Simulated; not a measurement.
# 5-layer 1T-PbCl2 (AA) in a perpendicular field

Wanted: the out-of-plane response of the 5-layer 1T-PbCl2 (AA). A positive field points along +c.

Program: an electronic-structure code. Level of theory: plane-wave DFT, PBE-D3(BJ), built-in PAW. Results are calculated unless marked as measured.

### Step 1. Starting point

The cell holds 15 atoms: 10 Cl and 5 Pb. Cell: a = 3.375 Å, b = 3.375 Å, c = 84.772 Å, α = 90.0°, β = 90.0°, γ = 120.0°. Regions: layer 1: 1T-PbCl2, 3 atoms (2 Cl and 1 Pb); layer 2: 1T-PbCl2, 3 atoms (2 Cl and 1 Pb); layer 3: 1T-PbCl2, 3 atoms (2 Cl and 1 Pb); layer 4: 1T-PbCl2, 3 atoms (2 Cl and 1 Pb); layer 5: 1T-PbCl2, 3 atoms (2 Cl and 1 Pb). Vacuum lies along c.

### Step 2. Relaxing the slab

The starting cell is a guess, so the in-plane lattice and the atoms are relaxed first, with the slab cut off from its images along the normal.

File input.yaml:

```yaml
crystal:
  lattice:
    - [3.374642, 0.0, 0.0]
    - [-1.687321, 2.9225257007, 0.0]
    - [0.0, 0.0, 84.771556442]
  atoms:
    - { symbol: Cl, position: [0.6666666667, 0.3333333333, 0.3415060572] }
    - { symbol: Pb, position: [0.0, 0.0, 0.3585772979] }
    - { symbol: Cl, position: [0.3333333333, 0.6666666667, 0.3756485386] }
    - { symbol: Cl, position: [0.6666666667, 0.3333333333, 0.4122174083] }
    - { symbol: Pb, position: [0.0, 0.0, 0.429288649] }
    - { symbol: Cl, position: [0.3333333333, 0.6666666667, 0.4463598896] }
    - { symbol: Cl, position: [0.6666666667, 0.3333333333, 0.4829287593] }
    - { symbol: Pb, position: [0.0, 0.0, 0.5] }
    - { symbol: Cl, position: [0.3333333333, 0.6666666667, 0.5170712407] }
    - { symbol: Cl, position: [0.6666666667, 0.3333333333, 0.5536401104] }
    - { symbol: Pb, position: [0.0, 0.0, 0.570711351] }
    - { symbol: Cl, position: [0.3333333333, 0.6666666667, 0.5877825917] }
    - { symbol: Cl, position: [0.6666666667, 0.3333333333, 0.6243514614] }
    - { symbol: Pb, position: [0.0, 0.0, 0.6414227021] }
    - { symbol: Cl, position: [0.3333333333, 0.6666666667, 0.6584939428] }
  periodic: [true, true, false]
kpoints:
  mp_grid: { grid: [12, 12, 1] }
hamiltonian:
  xc: pbe
  dispersion: d3bj
scf:
  occupations: { method: fermi_dirac, width: 0.05 }
  convergence: { dr2_threshold: 1.0e-09 }
relax:
  f_tol: 0.004
  max_steps: 90
  cell: {}
output:
  write_potential: true
  write_density: true
  volumetric_format: npy
```

Launch:

```sh
> dft run input.yaml --threads 4 --pin off --max-ram 8192MiB --backend cpu --events-out ev --progress --plain --runs-dir out
```

Numbers of over 12 decimals in the logs are rounded to 6 here.

Output:

```text
Warning: relax.cell: scf.convergence.dr2_threshold = 1e-9 eV is looser than the 1.10333734436e-10 eV advised for a relaxation that steers and ends on the stress (1e-10 eV for each atom of the cell: 15, times the square of relax.cell.stress_2d_tol = 0.05 N/m over 36.9 Å (the atoms' height at the walk's start and 5 Å past either face), 1.356e-2 GPa, over a crystal's default 0.05). What an SCF threshold leaves in a stress goes as its square root, and in the free energy as the threshold itself, and one threshold admits the most on a small cell: [figures from the program's tests cut] Set scf.convergence.dr2_threshold to 1.10333734436e-10 eV or tighter. [rest of the remark cut]
Engine: dft, aarch64-unknown-linux-gnu
Pseudopotentials: kind: paw
Pseudopotential: Cl, paw, valence charge 7, recommended cutoff 420 eV (normal), Cl.paw
Pseudopotential: Pb, paw, valence charge 14, recommended cutoff 420 eV (normal), Pb.paw
Functional definition: PBE
  parameter kappa = 0.804
  parameter beta = 0.066725
  exchange = pbe_x(kappa = kappa, mu = beta*pi^2/3)
  correlation = pbe_c(beta = beta)
Crystal: 15 atoms, lattice volume = 836.058 Å³
Basis set: ecut = 420 eV, 16447 PW (Γ), exchange–correlation on 48×48×1152 points (8 copies of the dense FFT grid, shifted against one another)
Bands: 85, of which v1, the nominal top of the filled ones, is band 70 counted from 1 (69 counted from 0)
Symmetry: 12 space group operations
Space group: P-3m1 (ITA 164), of the structure as read, at distance tolerance 9.4e-5 Å
k-points: 19 of 144
Non-local potential: Cl, projectors of the file, l = 0: 2, l = 1: 2, l = 2: 2
Non-local potential: Pb, projectors of the file, l = 0: 2, l = 1: 2, l = 2: 2, l = 3: 2
PAW form: soft (Blöchl's): semilocal exchange-correlation on the pseudo side does not see the compensation charge
PAW one-centre angular grid: Cl, 110 points (default); XC on 64 Gauss nodes
PAW one-centre angular grid: Pb, 590 points (default); XC on 64 Gauss nodes
Initial density: superposition of atomic densities (neutral atoms: chi_scale 0, normalization atom), corrected by the library's trained network
Initial wavefunctions: pseudopotential atomic-orbital guess
Functional: x = pbe(κ = 0.804, μ = 0.219515), c = pbe(β = 0.066725)
SCF iter   1: F=—  HF=-70320.024178 eV  |F-HF|=—  |Δ(HF+E_count)|=         —  Δρ=3.38e-3  dr2=1.46e-1  ethr=1.77e-3  ⟨swp⟩=21.0  Hψ=14777  notcnv=0  defer=18
preconditioner: auto → Resta (q_TF=auto, 2.026 Å⁻¹)  ε∞=1.9  [insulator: Δε(μ)=1.766 eV  Ē_g=15.692 eV  σ=0.050 eV  W_gap=1.00  n_scr=54 (ndim 8)  ℏωp=15.2 eV  f_vac=0.644  D(μ)=0.00/eV (n_scr^D=0)  ε∞_Penn≈1.9  vacuum switching on, ρ_ref=1.8e-2 e/Å³]
SCF iter   2: F=—  HF=-70319.981429 eV  |F-HF|=—  |Δ(HF+E_count)|=   4.27e-2  Δρ=2.22e-3  dr2=4.64e-2  ethr=1.05e-4  ⟨swp⟩=4.8  Hψ=4841  notcnv=0  defer=151
SCF iter   3: F=—  HF=-70319.986222 eV  |F-HF|=—  |Δ(HF+E_count)|=   4.79e-3  Δρ=1.35e-3  dr2=5.59e-2  ethr=3.32e-5  ⟨swp⟩=3.9  Hψ=3405  notcnv=0  defer=151
SCF iter   4: F=—  HF=-70319.981575 eV  |F-HF|=—  |Δ(HF+E_count)|=   4.65e-3  Δρ=5.80e-4  dr2=6.61e-3  ethr=3.32e-5  ⟨swp⟩=3.6  Hψ=3102  notcnv=0  defer=151
SCF iter   5: F=—  HF=-70319.981462 eV  |F-HF|=—  |Δ(HF+E_count)|=   1.13e-4  Δρ=1.54e-4  dr2=4.87e-4  ethr=4.72e-6  ⟨swp⟩=3.0  Hψ=2760  notcnv=0  defer=147
SCF iter   6: F=—  HF=-70319.981452 eV  |F-HF|=—  |Δ(HF+E_count)|=   1.01e-5  Δρ=5.06e-5  dr2=7.87e-5  ethr=3.48e-7  ⟨swp⟩=4.1  Hψ=3711  notcnv=0  defer=147
SCF iter   7: F=—  HF=-70319.981441 eV  |F-HF|=—  |Δ(HF+E_count)|=   1.07e-5  Δρ=2.86e-5  dr2=2.48e-5  ethr=5.62e-8  ⟨swp⟩=3.3  Hψ=3159  notcnv=0  defer=145
SCF iter   8: F=—  HF=-70319.981451 eV  |F-HF|=—  |Δ(HF+E_count)|=   9.57e-6  Δρ=1.33e-5  dr2=3.55e-6  ethr=1.77e-8  ⟨swp⟩=3.1  Hψ=2490  notcnv=0  defer=146
SCF iter   9: F=—  HF=-70319.981493 eV  |F-HF|=—  |Δ(HF+E_count)|=   4.22e-5  Δρ=3.50e-6  dr2=1.13e-7  ethr=2.53e-9  ⟨swp⟩=3.2  Hψ=3323  notcnv=0  defer=145
SCF iter  10: F=—  HF=-70319.981493 eV  |F-HF|=—  |Δ(HF+E_count)|=   7.72e-8  Δρ=8.42e-7  dr2=1.36e-8  ethr=8.08e-11  ⟨swp⟩=3.5  Hψ=4105  notcnv=0  defer=147
SCF iter  11: F=—  HF=-70319.981493 eV  |F-HF|=—  |Δ(HF+E_count)|=   5.88e-9  Δρ=2.60e-7  dr2=1.41e-9  ethr=9.73e-12  ⟨swp⟩=3.3  Hψ=3459  notcnv=0  defer=145
SCF iter  12: F=-70319.981493 eV  HF=-70319.981493 eV  |F-HF|=1.99e-9  |Δ(HF+E_count)|=  1.60e-10  Δρ=8.50e-8  dr2=1.03e-10  ethr=1.00e-12  ⟨swp⟩=12.6  Hψ=14394  notcnv=0
SCF 1 converged in 12 iterations: F = -70319.981493 eV  dr2 = 1.03e-10
  greatest PAW one-centre occupation: 0.986 electrons in one spin orbital (limit 2), on the Pb atom at site 13 (counted from 0), in its partial waves of l = 2
relax step   1: F+E_penalty+E_count = -70319.98149311 eV  Δ(F+E_penalty+E_count) = +0.000e0 eV  max|allowed force component| = 7.411e0 eV/Å  Δτ_max = 0.0000 Å  P = +196.074 N/m  Ω = 836.058 Å³  fix = [c, alpha, beta]  reactions: c +0.000 N/m  (12 SCF iters, accepted)
Crystal: 15 atoms, lattice volume = 905.345 Å³
Basis set: ecut = 420 eV, 17581 PW (Γ), exchange–correlation on 48×48×1152 points (8 copies of the dense FFT grid, shifted against one another)
Initial density: handed on by an earlier stage of this run
Initial wavefunctions: those handed on with the density
iter 1 solved again at ethr=7.64e-4 eV; its pass at ethr=3.10e-3 eV (dr2=1.07e0 eV) is discarded
SCF iter   1: F=—  HF=-70337.122983 eV  |F-HF|=—  |Δ(HF+E_count)|=         —  Δρ=6.30e-3  dr2=1.05e0  ethr=7.64e-4  ⟨swp⟩=5.1  Hψ=12632  notcnv=0  defer=9
preconditioner: auto → Resta (q_TF=auto, 1.999 Å⁻¹)  ε∞=2.0  [insulator: Δε(μ)=2.200 eV  Ē_g=14.693 eV  σ=0.050 eV  W_gap=1.00  n_scr=52 (ndim 8)  ℏωp=14.6 eV  f_vac=0.640  D(μ)=0.00/eV (n_scr^D=0)  ε∞_Penn≈2.0  vacuum switching on, ρ_ref=1.6e-2 e/Å³]
SCF iter   2: F=—  HF=-70336.870838 eV  |F-HF|=—  |Δ(HF+E_count)|=   2.52e-1  Δρ=2.24e-3  dr2=4.25e-2  ethr=7.53e-4  ⟨swp⟩=4.4  Hψ=3342  notcnv=0  defer=36
SCF iter   3: F=—  HF=-70336.877181 eV  |F-HF|=—  |Δ(HF+E_count)|=   6.34e-3  Δρ=1.19e-3  dr2=1.03e-2  ethr=3.03e-5  ⟨swp⟩=3.3  Hψ=3816  notcnv=0  defer=80
SCF iter   4: F=—  HF=-70336.882986 eV  |F-HF|=—  |Δ(HF+E_count)|=   5.80e-3  Δρ=6.15e-4  dr2=2.04e-2  ethr=7.37e-6  ⟨swp⟩=3.3  Hψ=3682  notcnv=0  defer=80
SCF iter   5: F=—  HF=-70336.881028 eV  |F-HF|=—  |Δ(HF+E_count)|=   1.96e-3  Δρ=1.92e-4  dr2=6.24e-4  ethr=7.37e-6  ⟨swp⟩=2.6  Hψ=2956  notcnv=0  defer=82
SCF iter   6: F=—  HF=-70336.881128 eV  |F-HF|=—  |Δ(HF+E_count)|=   1.00e-4  Δρ=6.58e-5  dr2=4.63e-5  ethr=4.46e-7  ⟨swp⟩=3.4  Hψ=3683  notcnv=0  defer=80
[...]
relax step  15: F+E_penalty+E_count = -70347.06778275 eV  Δ(F+E_penalty+E_count) = -1.060e-2 eV  max|allowed force component| = 1.644e-2 eV/Å  Δτ_max = 0.1954 Å  P = +0.010 N/m  Ω = 1379.224 Å³  energy of the carried Pulay correction = -2.945e-3 eV  fix = [c, alpha, beta]  reactions: c +0.000 N/m  (10 SCF iters, accepted)
relax step  16: F+E_penalty+E_count = -70347.07264386 eV  Δ(F+E_penalty+E_count) = -4.861e-3 eV  max|allowed force component| = 3.984e-2 eV/Å  Δτ_max = 0.1962 Å  P = -0.127 N/m  Ω = 1386.325 Å³  energy of the carried Pulay correction = -3.160e-3 eV  fix = [c, alpha, beta]  reactions: c -0.000 N/m  (10 SCF iters, accepted)
relax step  17: F+E_penalty+E_count = -70347.07328611 eV  Δ(F+E_penalty+E_count) = -6.422e-4 eV  max|allowed force component| = 1.255e-2 eV/Å  Δτ_max = 0.0665 Å  P = +0.037 N/m  Ω = 1389.796 Å³  energy of the carried Pulay correction = -3.267e-3 eV  fix = [c, alpha, beta]  reactions: c +0.000 N/m  (9 SCF iters, accepted)
relax step  18: F+E_penalty+E_count = -70347.07336433 eV  Δ(F+E_penalty+E_count) = -7.823e-5 eV  max|allowed force component| = 5.013e-3 eV/Å  Δτ_max = 0.0165 Å  P = +0.027 N/m  Ω = 1389.480 Å³  energy of the carried Pulay correction = -3.257e-3 eV  fix = [c, alpha, beta]  reactions: c +0.000 N/m  (8 SCF iters, accepted)
relax step  19: F+E_penalty+E_count = -70347.07337468 eV  Δ(F+E_penalty+E_count) = -1.035e-5 eV  max|allowed force component| = 1.093e-3 eV/Å  Δτ_max = 0.0032 Å  P = -0.006 N/m  Ω = 1389.483 Å³  energy of the carried Pulay correction = -3.257e-3 eV  fix = [c, alpha, beta]  reactions: c -0.000 N/m  (7 SCF iters, accepted)
iter 1 solved again at ethr=6.61e-8 eV; its pass at ethr=3.10e-3 eV (dr2=9.25e-5 eV) is discarded
SCF iter   1: F=—  HF=-70347.075347 eV  |F-HF|=—  |Δ(HF+E_count)|=         —  Δρ=5.60e-5  dr2=8.02e-6  ethr=6.61e-8  ⟨swp⟩=6.3  Hψ=17254  notcnv=0
SCF iter   2: F=—  HF=-70347.076264 eV  |F-HF|=—  |Δ(HF+E_count)|=   9.17e-4  Δρ=2.69e-5  dr2=1.54e-6  ethr=5.73e-9  ⟨swp⟩=2.3  Hψ=2952  notcnv=0
SCF iter   3: F=—  HF=-70347.076357 eV  |F-HF|=—  |Δ(HF+E_count)|=   9.27e-5  Δρ=4.51e-6  dr2=8.58e-8  ethr=1.10e-9  ⟨swp⟩=2.9  Hψ=3660  notcnv=0
SCF iter   4: F=—  HF=-70347.076362 eV  |F-HF|=—  |Δ(HF+E_count)|=   5.30e-6  Δρ=1.05e-6  dr2=3.17e-8  ethr=6.13e-11  ⟨swp⟩=2.9  Hψ=3252  notcnv=0
SCF iter   5: F=—  HF=-70347.076362 eV  |F-HF|=—  |Δ(HF+E_count)|=   1.98e-7  Δρ=3.27e-7  dr2=4.65e-9  ethr=2.27e-11  ⟨swp⟩=2.3  Hψ=3028  notcnv=0
SCF iter   6: F=-70347.076362 eV  HF=-70347.076362 eV  |F-HF|=1.18e-8  |Δ(HF+E_count)|=   9.75e-9  Δρ=1.21e-7  dr2=8.68e-11  ethr=1.00e-12  ⟨swp⟩=14.0  Hψ=13184  notcnv=0
SCF 20 converged in 6 iterations: F = -70347.076362 eV  dr2 = 8.68e-11
relax step  20: F+E_penalty+E_count = -70347.07636233 eV  Δ(F+E_penalty+E_count) = -2.988e-3 eV  max|allowed force component| = 1.142e-3 eV/Å  Δτ_max = 0.0000 Å  P = -0.013 N/m  Ω = 1389.483 Å³  fix = [c, alpha, beta]  reactions: c -0.000 N/m  stress off target by 1.27e-2 N/m on what of the cell is left free  SCF on the basis re-selected at this cell (its energy is not comparable with the rows above)  (6 SCF iters)
basis re-selected at this cell: Δ(F+E_penalty+E_count) = -2.988e-3 eV, ΔP = -0.006 N/m vs the last step (what re-selecting the basis moved, of the pressure what is left beyond the Pulay correction that the steps carried, after the strain that the cell walked since its last selection, with what the two solves' SCF thresholds leave and, on support functions, any second-order correction that the steps lacked; it is no m [...]
WARN: The output density's exchange-correlation potential varies sharply where the density is thin. Do not read a vacuum level from v_tot or v_xc, or from such a field of the output density. On a cell that repeats whose density bears no net charge and no dipole along the vacuum's axis use v_es (v_loc + v_h of the components); under efield.dipole_correction with no amplitude use v_es + v_field, which holds any externa [...]
SCF converged after 6 iterations
Free energy (F): -70347.076362 eV
Harris-Foulkes:  -70347.076362 eV  (|F-HF|=1.18e-8)
Internal energy: -70347.076362 eV  (E = F + TS)
E sigma→0 (E₀):  -70347.076362 eV
Fermi energy:    -5.725178 eV
--- Per-component energies (eV) ---
  E_band       = -2216.636684
  E_kinetic    = 3036.734267
  E_local      = -1286406.363605  (includes V_loc(G=0)·N_el)
  E_nonlocal   = 2035.020160
  E_hartree    = 641304.544336
  E_xc         = -2177.022763
  E_vxc        = -1882.530882  (∫ρ·V_xc dr)
  E_paw        = -58601.035410  (= ΣΔE_a)
  E_vpaw       = -1608.588543  (= ΣTr[D̂ρ^β])
  E_aug_tail   = 0.001138  (compensation charges beyond the density's cutoff)
  E_ewald      = 630464.042198
  E_disp       = -2.996683  (pairwise vdW)
  E_smearing   = -0.000000  (= −TS)
  E_closure    = -0.000000  (closes the sum)
  Σ components = -70347.076362   (vs F -70347.076362, Δ=0.00e0)
--- Forces (eV/Å), atoms counted from 1 ---
  atom   1  Cl     0.00000000    -0.00000000     0.00032614
  atom   2  Pb     0.00000000    -0.00000000     0.00045539
  atom   3  Cl    -0.00000000     0.00000000    -0.00113128
  atom   4  Cl    -0.00000000    -0.00000000     0.00114236
  atom   5  Pb     0.00000000    -0.00000000     0.00004320
  atom   6  Cl    -0.00000000     0.00000000    -0.00083659
  atom   7  Cl    -0.00000000    -0.00000000     0.00081443
  atom   8  Pb     0.00000000     0.00000000     0.00000000
  atom   9  Cl    -0.00000000     0.00000000    -0.00081443
  atom  10  Cl    -0.00000000    -0.00000000     0.00083659
  atom  11  Pb     0.00000000     0.00000000    -0.00004320
  atom  12  Cl    -0.00000000     0.00000000    -0.00114236
  atom  13  Cl    -0.00000000    -0.00000000     0.00113128
  atom  14  Pb     0.00000000     0.00000000    -0.00045539
  atom  15  Cl    -0.00000000     0.00000000    -0.00032614
  max |Σ_I F_I| component: 1.39e-16 eV/Å
--- 2D stress c σ (N/m, compression-positive) ---
       -0.012734       0.000000       0.000000
        0.000000      -0.012734       0.000000
        0.000000       0.000000      -0.000000
  P = ½ c Tr σ = -0.0127 N/m
--- Band table (eV; the first three rows and the last of 19) ---
  k-point 0: bands = [... 66 lower, -7.8739, -7.7175, -7.5826, -7.4905, -4.3720, -4.3135, -4.2328, -4.1491, ... 11 higher]
  k-point 1: bands = [... 66 lower, -7.8245, -7.6923, -7.5904, -7.5249, -4.2152, -4.1610, -4.0861, -4.0069, ... 11 higher]
  k-point 2: bands = [... 66 lower, -7.6951, -7.6499, -7.5932, -7.5472, -3.8806, -3.8241, -3.7470, -3.6658, ... 11 higher]
  k-point 18: bands = [... 66 lower, -7.4495, -7.3349, -7.2302, -7.1567, -2.3651, -2.3651, -2.2954, -2.2954, ... 11 higher]
--- Relaxed structure (18 steps of the walk, 18 accepted, 2 SCFs on fresh bases) ---
  F+E_penalty+E_count = -70347.07636233 eV   max|allowed force component| = 1.142e-3 eV/Å   (the final SCF, on the basis selected at the relaxed cell)
  cell:  # Å, volume = 1389.4834 Å³
    - [4.350471, 0, 0]
    - [-2.175236, 3.767618, 0]
    - [0, 0, 84.771556442]
  atoms:
    - { symbol: Cl, position: [0.666667, 0.333333, 0.347917] }
    - { symbol: Pb, position: [1.3151123773111299e-17, 0, 0.365651] }
    - { symbol: Cl, position: [0.333333, 0.666667, 0.383256] }
    - { symbol: Cl, position: [0.666667, 0.333333, 0.415318] }
    - { symbol: Pb, position: [6.7150023090152314e-18, 0, 0.432900] }
    - { symbol: Cl, position: [0.333333, 0.666667, 0.450477] }
    - { symbol: Cl, position: [0.666667, 0.333333, 0.482424] }
    - { symbol: Pb, position: [0, 0, 0.500000] }
    - { symbol: Cl, position: [0.333333, 0.666667, 0.517576] }
    - { symbol: Cl, position: [0.666667, 0.333333, 0.549523] }
    - { symbol: Pb, position: [-6.71500230901529e-18, 0, 0.567100] }
    - { symbol: Cl, position: [0.333333, 0.666667, 0.584682] }
    - { symbol: Cl, position: [0.666667, 0.333333, 0.616744] }
    - { symbol: Pb, position: [-1.3151123773111319e-17, 0, 0.634349] }
    - { symbol: Cl, position: [0.333333, 0.666667, 0.652083] }
```

It took 12 min on 4 threads of Arm Neoverse V1, shared host; peak memory 3.8 GiB.

Step by step:

| step | energy less that of the first step (eV) | largest force component (eV/Å) | volume (Å³) |
| --- | --- | --- | --- |
| 1 | 0.0000 | 7.4111 | 836.06 |
| 2 | -16.8997 | 3.2147 | 905.35 |
| 3 | -22.6210 | 1.3414 | 991.82 |
| 4 | -25.0549 | 0.4845 | 1082.41 |
| 5 | -26.1937 | 0.0819 | 1177.08 |
| 6 | -26.5049 | 0.0373 | 1274.61 |
| 7 | -26.5080 | 0.0138 | 1267.21 |
| 8 | -26.5086 | 0.0023 | 1267.95 |
| 9 | -26.5090 | 0.0094 | 1267.28 |
| 10 | -26.5091 | 0.0049 | 1266.82 |
| 11 | -26.5091 | 0.0009 | 1266.66 |
| 12* | -26.8690 | 0.0016 | 1266.66 |
| 13 | -27.0168 | 0.0229 | 1318.07 |
| 14 | -27.0757 | 0.0179 | 1368.72 |
| 15 | -27.0863 | 0.0164 | 1379.22 |
| 16 | -27.0912 | 0.0398 | 1386.33 |
| 17 | -27.0918 | 0.0126 | 1389.80 |
| 18 | -27.0919 | 0.0050 | 1389.48 |
| 19 | -27.0919 | 0.0011 | 1389.48 |
| 20* | -27.0949 | 0.0011 | 1389.48 |

Relaxation steps marked * repeat the geometry before them on a plane-wave basis chosen anew for their cell, so energy and pressure can jump there.

The run keeps the 12 symmetry operations that it works with, so distortions that break them were not tested.

| cell as run | before | after | change |
| --- | --- | --- | --- |
| a (Å) | 3.375 | 4.350 | +28.9 % |
| b (Å) | 3.375 | 4.350 | +28.9 % |

The atoms that moved most (Å, along periodic axes as changes of fractional coordinates times the final cell, across vacuum about the mean position):

| atom | dx | dy | dz | length |
| --- | --- | --- | --- | --- |
| Cl3 | 0.000 | 0.000 | 0.645 | 0.645 |
| Cl13 | 0.000 | 0.000 | -0.645 | 0.645 |
| Pb14 | 0.000 | 0.000 | -0.600 | 0.600 |
| Pb2 | 0.000 | 0.000 | 0.600 | 0.600 |
| Cl1 | 0.000 | 0.000 | 0.543 | 0.543 |
| Cl15 | 0.000 | 0.000 | -0.543 | 0.543 |
| Cl6 | 0.000 | 0.000 | 0.349 | 0.349 |
| Cl10 | 0.000 | 0.000 | -0.349 | 0.349 |

Numbers from this step:

* gap on the k-mesh: 2.785 eV

The lattice constant a goes from 3.375 to 4.350 Å.

(Part 1 of 3 ends here.)

[Logs are printed without paths, hosts, clocks, repeated set-up lines and the standing remarks that a program may print on its own settings, such as how far it seeks lower states.]

[Hosts, paths, dates, database ids (printed as entryN), source tags and the programs' standing remarks are cut or masked in the printed files.]

[Maps of the electrostatic potential energy from the program leave out the sawtooth potential of an applied field or a dipole correction, so their vacuum need not be flat; planar profiles and work functions include it.]
